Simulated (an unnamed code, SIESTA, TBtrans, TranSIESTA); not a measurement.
# Green-function transport: two Ag(111) faces with their outer planes 3.3 Å apart, part 2 of 5

A study of how the conductance of two Ag(111) faces with their outer planes 3.3 Å apart changes with the level of theory. The current runs along the third cell vector; the first and last atoms are layers of the leads.

SIESTA 5.4.2, TranSIESTA 5.4.2, TBtrans 5.4.2 and the unnamed code; PBE, numerical atomic orbitals (DZP), PseudoDojo norm-conserving files converted to PSML; other levels are named step by step (the session's first sound run).

So far. Step 2 (Bulk run of the lead): SIESTA lists orbital radii in bohr. The longest on the lead's atoms, 6.90 bohr, is 3.65 Å, so two such orbitals overlap up to 7.30 Å; the nearest atoms of layers two apart are 9.73 Å apart. The projectors of the pseudopotentials let the Hamiltonian reach a little farther than the overlap. Step 3 (Self-consistent junction, 0 V, case PBE, DZP): The open region is not held to a fixed charge; it ends 0.0018 electron under neutrality, which is small.

### 4. T(E) at 0 V, case PBE, DZP

This step: PBE, numerical atomic orbitals (DZP), PseudoDojo norm-conserving files converted to PSML; open system by non-equilibrium Green functions (TBtrans 5.4.2).

With the Hamiltonian fixed, the transmission follows on an energy grid along the real axis; no further self-consistency is needed.

TBT.fdf reads:

```
TS.Voltage 0 eV
%block TBT.k
  18 0 0 0.0
  0 18 0 0.0
  0 0 1 0.0
%endblock TBT.k
%block TBT.Contour.line
  from -1.02 eV to 1.02 eV
  delta 0.04 eV
  method mid-rule
%endblock TBT.Contour.line
TBT.T.Bulk true
TBT.DOS.Gf true
TBT.T.Eig 0
TBT.Elecs.Eta 0.0001 eV
%include DEV.fdf
```

Command:

```console
> OMP_NUM_THREADS=1 mpirun -n 4 tbtrans TBT.fdf > dzp.tbt0.out
```

Numbers of over 12 decimals in the logs are rounded to 6 here.

What it wrote:

```text
[set-up: chosen lines alone; mixer, timer, moment and ruler lines and repeats of a warning are left out throughout]
                           *  WELCOME TO TBtrans  *
reinit: Reading from file TBT.fdf
reinit: System Label: DEV
tbt: Number of transport k-points = 164
tbt: Electronic temperature (reference)             =  300.0000 K
tbt: No applied bias
tbt:           >> Electrodes <<
tbt: >> Left
tbt:   Chemical shift                               =    0.000000 eV
tbt:   Electronic temperature                       =  300.000000 K
tbt:   Electrode self-energy imaginary Eta          =  0.1000E-03 eV
tbt: >> Right
tbt:   Chemical shift                               =    0.000000 eV
tbt:   Electronic temperature                       =  300.000000 K
tbt:   Electrode self-energy imaginary Eta          =  0.1000E-03 eV
ts:              >> TBtrans contour <<
 Left principal cell is perfect!
 Right principal cell is perfect!
Region (6): [A]-device
  [ 4 -- 9 ]
  [ 1 -- 3 ]
  [ 4 -- 6 ]
  [ 10 -- 12 ]
  [ 7 -- 9 ]
Region (4): [TRI] device region
tbt: Estimated file size of DEV.TBT.nc: 7.380 MB
[...]
Currents (ensure entire Fermi function window):
Left -> Right, V [V] / I [A]:  0.00000     V /  0.00000     A
Left -> Right, V [V] / P [W]:  0.00000     V /  0.00000     W
```

Numbers from this step:

```yaml
transmission_at_the_fermi_level: 0.5532
open_channels_of_the_lead: 0.8053
conductance: 0.5559 G₀
conductance_per_area: 5.78e14 S/m²
```

One spin. The transmission by energy, zero at the Fermi level:

| energy (eV) | transmission |
| --- | --- |
| -1.000 | 0.448 |
| -0.920 | 0.456 |
| -0.800 | 0.467 |
| -0.720 | 0.474 |
| -0.600 | 0.483 |
| -0.520 | 0.489 |
| -0.440 | 0.498 |
| -0.320 | 0.518 |
| -0.240 | 0.532 |
| -0.160 | 0.546 |
| -0.040 | 0.555 |
| 0.000 | 0.553 |
| 0.040 | 0.558 |
| 0.160 | 0.571 |
| 0.240 | 0.578 |
| 0.320 | 0.582 |
| 0.440 | 0.577 |
| 0.520 | 0.582 |
| 0.600 | 0.576 |
| 0.720 | 0.591 |
| 0.800 | 0.605 |
| 0.920 | 0.624 |
| 1.000 | 0.632 |

At the mean Fermi level; k in fractions of b1, b2. Transmission by k, the first 40 of 164 rows:

| k1 | k2 | weight | t |
| --- | --- | --- | --- |
| -0.4444 | -2.09e-17 | 0.006173 | 0.4334 |
| -0.3889 | 2.33e-17 | 0.006173 | 0.6795 |
| -0.3333 | -3.27e-18 | 0.006173 | 0.7367 |
| -0.2778 | 1.98e-18 | 0.006173 | 0.7898 |
| -0.2222 | -1.04e-17 | 0.006173 | 0.8608 |
| -0.1667 | -1.64e-18 | 0.006173 | 0.9416 |
| -0.1111 | -5.22e-18 | 0.006173 | 0.9992 |
| -0.05556 | -2.61e-18 | 0.006173 | 6.03e-7 |
| 0 | 0 | 0.003086 | 3.31e-9 |
| 0.5 | 2.97e-17 | 0.003086 | 0.2047 |
| -0.4444 | 0.05556 | 0.006173 | 0.2551 |
| -0.3889 | 0.05556 | 0.006173 | 0.5888 |
| -0.3333 | 0.05556 | 0.006173 | 0.7087 |
| -0.2778 | 0.05556 | 0.006173 | 0.757 |
| -0.2222 | 0.05556 | 0.006173 | 0.8166 |
| -0.1667 | 0.05556 | 0.006173 | 0.892 |
| -0.1111 | 0.05556 | 0.006173 | 0.9677 |
| -0.05556 | 0.05556 | 0.006173 | 0.996 |
| 0 | 0.05556 | 0.006173 | 6.03e-7 |
| 0.05556 | 0.05556 | 0.006173 | 6.04e-7 |
| 0.1111 | 0.05556 | 0.006173 | 0.996 |
| 0.1667 | 0.05556 | 0.006173 | 0.9677 |
| 0.2222 | 0.05556 | 0.006173 | 0.892 |
| 0.2778 | 0.05556 | 0.006173 | 0.8166 |
| 0.3333 | 0.05556 | 0.006173 | 0.757 |
| 0.3889 | 0.05556 | 0.006173 | 0.7087 |
| 0.4444 | 0.05556 | 0.006173 | 0.5888 |
| 0.5 | 0.05556 | 0.006173 | 0.255 |
| -0.4444 | 0.1111 | 0.006173 | 1.25e-12 |
| -0.3889 | 0.1111 | 0.006173 | 0.3191 |
| -0.3333 | 0.1111 | 0.006173 | 0.6396 |
| -0.2778 | 0.1111 | 0.006173 | 0.7239 |
| -0.2222 | 0.1111 | 0.006173 | 0.7709 |
| -0.1667 | 0.1111 | 0.006173 | 0.8313 |
| -0.1111 | 0.1111 | 0.006173 | 0.9031 |
| -0.05556 | 0.1111 | 0.006173 | 0.9677 |
| 0 | 0.1111 | 0.006173 | 0.9992 |
| 0.05556 | 0.1111 | 0.006173 | 0.996 |
| 0.1111 | 0.1111 | 0.006173 | 0.9992 |
| 0.1667 | 0.1111 | 0.006173 | 0.9677 |

Mulliken DOS an atom, one spin over height of the atomic layer and energy from the Fermi level.

Values in states/eV, 22 rows by 6 columns, each cell a mean:
```
0.137 0.154 0.168 0.168 0.154 0.137
0.159 0.162 0.167 0.167 0.162 0.159
0.179 0.163 0.161 0.161 0.163 0.179
0.174 0.144 0.150 0.150 0.144 0.174
0.122 0.110 0.137 0.137 0.110 0.122
0.104 0.103 0.138 0.138 0.103 0.104
0.098 0.103 0.139 0.139 0.103 0.098
0.097 0.109 0.144 0.144 0.109 0.097
0.098 0.115 0.146 0.146 0.115 0.098
0.102 0.124 0.150 0.150 0.124 0.102
0.110 0.134 0.153 0.153 0.134 0.110
0.124 0.148 0.160 0.160 0.148 0.124
0.140 0.160 0.162 0.162 0.160 0.140
0.158 0.166 0.160 0.160 0.166 0.158
0.170 0.162 0.152 0.152 0.162 0.170
0.166 0.142 0.137 0.137 0.142 0.166
0.121 0.104 0.120 0.120 0.104 0.121
0.083 0.085 0.115 0.115 0.085 0.083
0.084 0.090 0.118 0.118 0.090 0.084
0.087 0.096 0.122 0.122 0.096 0.087
0.089 0.104 0.126 0.126 0.104 0.089
0.092 0.111 0.130 0.130 0.111 0.092
```
Columns: height of the atomic layer (Å) from 8.39 to 21.3 (not evenly spaced); rows upwards: energy from the Fermi level (eV) from -1 to 1.

One spin. Open channels of the lead against energy, zero at the Fermi level:

energy (eV), open channels of the lead and a bar from the least value:
```
   -1.000      0.670 
   -0.960      0.670 
   -0.880      0.670 
   -0.840      0.670 
   -0.800      0.670 
   -0.720      0.670 
   -0.680      0.670 
   -0.640      0.670 
   -0.560      0.670 
   -0.520      0.707 #####
   -0.440      0.744 ###########
   -0.400      0.781 ################
   -0.360      0.781 ################
   -0.280      0.818 #####################
   -0.240      0.824 ######################
   -0.200      0.824 ######################
   -0.120      0.824 ######################
   -0.080      0.824 ######################
   -0.040      0.824 ######################
    0.000      0.805 ###################
    0.040      0.805 ###################
    0.080      0.805 ###################
    0.120      0.805 ###################
    0.200      0.805 ###################
    0.240      0.805 ###################
    0.280      0.805 ###################
    0.360      0.805 ###################
    0.400      0.805 ###################
    0.440      0.805 ###################
    0.520      0.805 ###################
    0.560      0.805 ###################
    0.640      0.842 #########################
    0.680      0.879 ##############################
    0.720      0.879 ##############################
    0.800      0.879 ##############################
    0.840      0.879 ##############################
    0.880      0.879 ##############################
    0.960      0.879 ##############################
    1.000      0.879 ##############################
```

One spin; device region. The density of states, device by energy, zero at the Fermi level; read off at these points:

| energy (eV) | density of states, device (states/eV) |
| --- | --- |
| -1.000 | 0.672 |
| -0.920 | 0.651 |
| -0.880 | 0.638 |
| -0.800 | 0.613 |
| -0.720 | 0.591 |
| -0.640 | 0.573 |
| -0.600 | 0.565 |
| -0.520 | 0.657 |
| -0.440 | 0.842 |
| -0.360 | 0.952 |
| -0.320 | 0.973 |
| -0.280 | 0.981 |
| -0.240 | 0.973 |
| -0.160 | 0.936 |
| -0.120 | 0.913 |
| -0.040 | 0.865 |
| 0.000 | 0.816 |
| 0.040 | 0.795 |
| 0.120 | 0.758 |
| 0.160 | 0.743 |
| 0.240 | 0.718 |
| 0.320 | 0.699 |
| 0.360 | 0.691 |
| 0.440 | 0.681 |
| 0.520 | 0.692 |
| 0.600 | 0.708 |
| 0.640 | 0.815 |
| 0.720 | 0.981 |
| 0.800 | 1.01 |
| 0.880 | 0.978 |
| 0.920 | 0.952 |
| 1.000 | 0.899 |

The conductance is 0.556 G0. By hand: With G0 = 2e²/h = 77.48 µS, G = 0.556 × 77.48 µS = 43.1 µS, a resistance of 23.2 kΩ a cell. Per area that is a resistance of 0.00173 Ω µm², or 0.545 fΩ m² once the contact resistance of the lead's 0.8113 channels (thermal mean) is taken off.

### 5. The same cell by plane waves

This step: PBE, plane waves with PAW; transmission by layers (unnamed code).

Plane waves have no basis tied to the atoms, so this run checks the orbital bases from outside. It uses PAW potentials and a periodic cell whose end atoms stand for the leads. Level: PBE, plane waves with PAW; transmission by layers.

input.yaml reads:

```yaml
crystal:
  lattice:
    - [2.9344931419, 0.0, 0.0]
    - [1.467246571, 2.5413456081, 0.0]
    - [0.0, 0.0, 29.6560397885]
  atoms:
    - { symbol: Ag, position: [0.0, 0.0, 0.0403965539] }
    - { symbol: Ag, position: [0.333333333, 0.333333333, 0.1211896616] }
    - { symbol: Ag, position: [0.666666667, 0.666666667, 0.2019827693] }
    - { symbol: Ag, position: [0.0, 0.0, 0.282775877] }
    - { symbol: Ag, position: [0.333333333, 0.333333333, 0.3635689847] }
    - { symbol: Ag, position: [0.666666667, 0.666666667, 0.4443620925] }
    - { symbol: Ag, position: [0.0, 0.0, 0.5556379075] }
    - { symbol: Ag, position: [0.333333333, 0.333333333, 0.6364310153] }
    - { symbol: Ag, position: [0.666666667, 0.666666667, 0.717224123] }
    - { symbol: Ag, position: [0.0, 0.0, 0.7980172307] }
    - { symbol: Ag, position: [0.333333333, 0.333333333, 0.8788103384] }
    - { symbol: Ag, position: [0.666666667, 0.666666667, 0.9596034461] }
kpoints:
  mp_grid: { grid: [10, 10, 1] }
hamiltonian:
  xc: pbe
scf:
  occupations: { method: fermi_dirac, width: 0.05 }
output:
  transmission: { leads: [[0, 3]], e_range: [-1.0, 1.0], de: 0.04, kmesh: [18, 18] }
  write_potential: true
  write_density: true
  volumetric_format: npy
```

Command:

```console
> dft run input.yaml --threads 4 --pin off --max-ram 8192MiB --backend cpu --events-out ev --progress --plain --runs-dir out
```

What it wrote:

```text
Engine: dft, aarch64-unknown-linux-gnu
Pseudopotentials: kind: paw
Pseudopotential: Ag, paw, valence charge 19, recommended cutoff 420 eV (normal), Ag.paw
Functional definition: PBE
  parameter kappa = 0.804
  parameter beta = 0.066725
  exchange = pbe_x(kappa = kappa, mu = beta*pi^2/3)
  correlation = pbe_c(beta = beta)
Crystal: 12 atoms, lattice volume = 221.162 Å³
Basis set: ecut = 420 eV, 4275 PW (Γ)
Bands: 137, of which v1, the nominal top of the filled ones, is band 114 counted from 1 (113 counted from 0)
Symmetry: 12 space group operations
Space group: P-3m1 (ITA 164), of the structure as read, at distance tolerance 6.0e-5 Å
k-points: 14 of 100
Non-local potential: Ag, projectors of the file, l = 0: 3, l = 1: 2, l = 2: 2, l = 3: 1
PAW form: soft (Blöchl's): semilocal exchange-correlation on the pseudo side does not see the compensation charge
PAW one-centre angular grid: Ag, 590 points (default); XC on 64 Gauss nodes
Initial density: superposition of atomic densities (neutral atoms: chi_scale 0, normalization atom), corrected by the library's trained network
Initial wavefunctions: pseudopotential atomic-orbital guess
Functional: x = pbe(κ = 0.804, μ = 0.219515), c = pbe(β = 0.066725)
SCF iter   1: F=—  HF=-91086.232441 eV  |F-HF|=—  |Δ(HF+E_count)|=         —  Δρ=1.78e-3  dr2=3.31e-1  ethr=1.77e-3  ⟨swp⟩=4.5  Hψ=5695  notcnv=0  defer=113
preconditioner: auto → Kerker (q_TF=auto, 2.742 Å⁻¹)  [metal: Δε(μ)=0.071 eV  Ē_g=10.591 eV  σ=0.050 eV  W_gap=0.31  n_scr=90 (ndim 8)  ℏωp=28.7 eV  f_vac=0.007  D(μ)=4.60/eV (n_scr^D=18)]
SCF iter   2: F=—  HF=-91086.233719 eV  |F-HF|=—  |Δ(HF+E_count)|=   1.28e-3  Δρ=1.08e-3  dr2=1.86e-1  ethr=1.45e-4  ⟨swp⟩=1.6  Hψ=2226  notcnv=0  defer=171
SCF iter   3: F=—  HF=-91086.229772 eV  |F-HF|=—  |Δ(HF+E_count)|=   3.95e-3  Δρ=5.82e-4  dr2=2.41e-2  ethr=8.18e-5  ⟨swp⟩=1.0  Hψ=1717  notcnv=0  defer=171
SCF iter   4: F=—  HF=-91086.229116 eV  |F-HF|=—  |Δ(HF+E_count)|=   6.57e-4  Δρ=2.56e-4  dr2=3.25e-4  ethr=1.06e-5  ⟨swp⟩=1.0  Hψ=1717  notcnv=0  defer=171
SCF iter   5: F=—  HF=-91086.229151 eV  |F-HF|=—  |Δ(HF+E_count)|=   3.50e-5  Δρ=7.01e-5  dr2=1.56e-4  ethr=1.43e-7  ⟨swp⟩=1.9  Hψ=1966  notcnv=0  defer=171
SCF iter   6: F=—  HF=-91086.229144 eV  |F-HF|=—  |Δ(HF+E_count)|=   6.87e-6  Δρ=2.69e-5  dr2=1.21e-5  ethr=6.84e-8  ⟨swp⟩=1.2  Hψ=1720  notcnv=0  defer=171
SCF iter   7: F=—  HF=-91086.228991 eV  |F-HF|=—  |Δ(HF+E_count)|=   1.52e-4  Δρ=1.30e-5  dr2=9.97e-7  ethr=5.32e-9  ⟨swp⟩=1.5  Hψ=1804  notcnv=0  defer=171
SCF iter   8: F=—  HF=-91086.228991 eV  |F-HF|=—  |Δ(HF+E_count)|=   6.39e-8  Δρ=8.99e-6  dr2=1.80e-7  ethr=4.37e-10  ⟨swp⟩=2.3  Hψ=3138  notcnv=0  defer=171
SCF iter   9: F=-91086.228991 eV  HF=-91086.228991 eV  |F-HF|=2.61e-8  |Δ(HF+E_count)|=   3.47e-8  Δρ=1.74e-6  dr2=3.23e-8  ethr=4.39e-11  ⟨swp⟩=8.6  Hψ=6716  notcnv=0
SCF 1 converged in 9 iterations: F = -91086.228991 eV  dr2 = 3.23e-8
  greatest PAW one-centre occupation: 1.000 electrons in one spin orbital (limit 2), on the Ag atom at site 8 (counted from 0), in its partial waves of l = 0
transmission: 144 of 1369 steps passed
transmission: 276 of 1369 steps passed
[...]
transmission: 1369 of 1369 steps passed
SCF converged after 9 iterations
Free energy (F): -91086.228991 eV
Harris-Foulkes:  -91086.228991 eV  (|F-HF|=2.61e-8)
Internal energy: -91086.190499 eV  (E = F + TS)
E sigma→0 (E₀):  -91086.209745 eV
Entropy (-TS):   -0.038493 eV (-3.208 meV/atom)
Fermi energy:    15.669212 eV
--- Per-component energies (eV) ---
  E_band       = -3151.403601
  E_kinetic    = 6322.520738
  E_local      = -30624.301082  (includes V_loc(G=0)·N_el)
  E_nonlocal   = 961.626066
  E_hartree    = 13971.562607
  E_xc         = -2215.076788
  E_vxc        = -2814.106674  (∫ρ·V_xc dr)
  E_paw        = -46825.353532  (= ΣΔE_a)
  E_vpaw       = -4940.267279  (= ΣTr[D̂ρ^β])
  E_aug_tail   = 0.003922  (compensation charges beyond the density's cutoff)
  E_ewald      = -32677.172430
  E_smearing   = -0.038493  (= −TS)
  E_closure    = -0.000000  (closes the sum)
  Σ components = -91086.228991   (vs F -91086.228991, Δ=0.00e0)
--- Band table (eV; the first three rows and the last of 14) ---
  k-point 0: bands = [... 110 lower, 12.6339, 12.6339, 12.6552, 12.7059, 12.7059, 12.7590, 12.7590, 14.1149, ... 19 higher]
  k-point 1: bands = [... 110 lower, 12.5261, 12.6299, 12.6488, 12.7264, 12.7677, 13.2504, 13.4595, 14.7603, ... 19 higher]
  k-point 2: bands = [... 110 lower, 12.6628, 12.7418, 12.7798, 12.7985, 13.3004, 14.1020, 14.4733, 15.8465, ... 19 higher]
  k-point 13: bands = [... 110 lower, 17.4740, 17.8489, 18.0201, 18.7283, 18.8963, 19.6004, 19.6135, 19.8320, ... 19 higher]
--- Transmission ---
  basis      : 61 plane waves across, 37 finite elements along
  points     : 37, standing for a mesh of 18 x 18
  energies   : 51 from -1.000000 to 1.000000 eV about the Fermi level, 0.040000 eV apart; the leads are filled to 0.000000 eV, and channels, transmission and decay are at 0.000000 eV
  crystal 0  : Ag3, at the sites [0, 3], period 7.1880 Å, over 28.75 Å; its Hamiltonian steps by up to 471.4 meV: too much for a lead, lay more layers or, if its atoms are ordered, name the step of that order
    offset         : up to 0.0000 Å between an atom of the period and one for which it stands
    channels       : 8.055556e-1 a spin
    conductance    : none, the energies end too early or step too widely for 300 K: set another output.transmission.e_range or a lower de, or, where they end at an eighth of basis.ecutwfc, a higher one
    slowest decay  : 0.0137 /Å at (0.0556, 0.0000)
  junction   : crystal 0 to crystal 0, 0.70 to 23.17 Å
    transmission   : 5.425567e-1 a spin
    conductance    : none, the energies end too early or step too widely for 300 K: set another output.transmission.e_range or a lower de, or, where they end at an eighth of basis.ecutwfc, a higher one
```

Elapsed: 43 s, on 4 threads; peak memory 0.92 GiB; 2.7 min of CPU time.

This step gave:

* free energy: -91086.2290 eV
* transmission at the Fermi level: 0.5426

One spin. The transmission by energy, zero at the Fermi level:

energy (eV), transmission and a bar from the least value:
```
   -1.000      0.462 
   -0.920      0.471 #
   -0.800      0.478 ##
   -0.720      0.488 ####
   -0.600      0.498 ######
   -0.520      0.504 #######
   -0.440      0.513 ########
   -0.320      0.534 ###########
   -0.240      0.548 ##############
   -0.160      0.561 ################
   -0.040      0.574 ##################
    0.000      0.543 #############
    0.040      0.575 ##################
    0.160      0.591 ####################
    0.240      0.594 #####################
    0.320      0.599 ######################
    0.440      0.593 #####################
    0.520      0.597 #####################
    0.600      0.594 #####################
    0.720      0.610 #######################
    0.800      0.624 ##########################
    0.920      0.642 #############################
    1.000      0.651 ##############################
```

One spin. Table of open channels of the lead by energy, zero at the Fermi level:

| energy (eV) | open channels of the lead |
| --- | --- |
| -1.000 | 0.670 |
| -0.920 | 0.670 |
| -0.800 | 0.670 |
| -0.720 | 0.670 |
| -0.600 | 0.670 |
| -0.520 | 0.707 |
| -0.440 | 0.744 |
| -0.320 | 0.781 |
| -0.240 | 0.824 |
| -0.160 | 0.824 |
| -0.040 | 0.824 |
| 0.000 | 0.806 |
| 0.040 | 0.806 |
| 0.160 | 0.806 |
| 0.240 | 0.806 |
| 0.320 | 0.806 |
| 0.440 | 0.806 |
| 0.520 | 0.806 |
| 0.600 | 0.861 |
| 0.720 | 0.880 |
| 0.800 | 0.880 |
| 0.920 | 0.880 |
| 1.000 | 0.880 |

The transmission at the Fermi level is 0.543.

At the Fermi level the transmission is 0.543.

(Continued in part 3 of 5.)

[Logs are printed without paths, hosts, clocks, repeated set-up lines and the standing remarks that a program may print on its own settings, such as how far it seeks lower states.]

[Hosts, paths, dates, database ids (printed as entryN), source tags and the programs' standing remarks are cut or masked in the printed files.]

[The hand estimate by Mott's formula is printed only where it lies within 25 % of the full integral.]
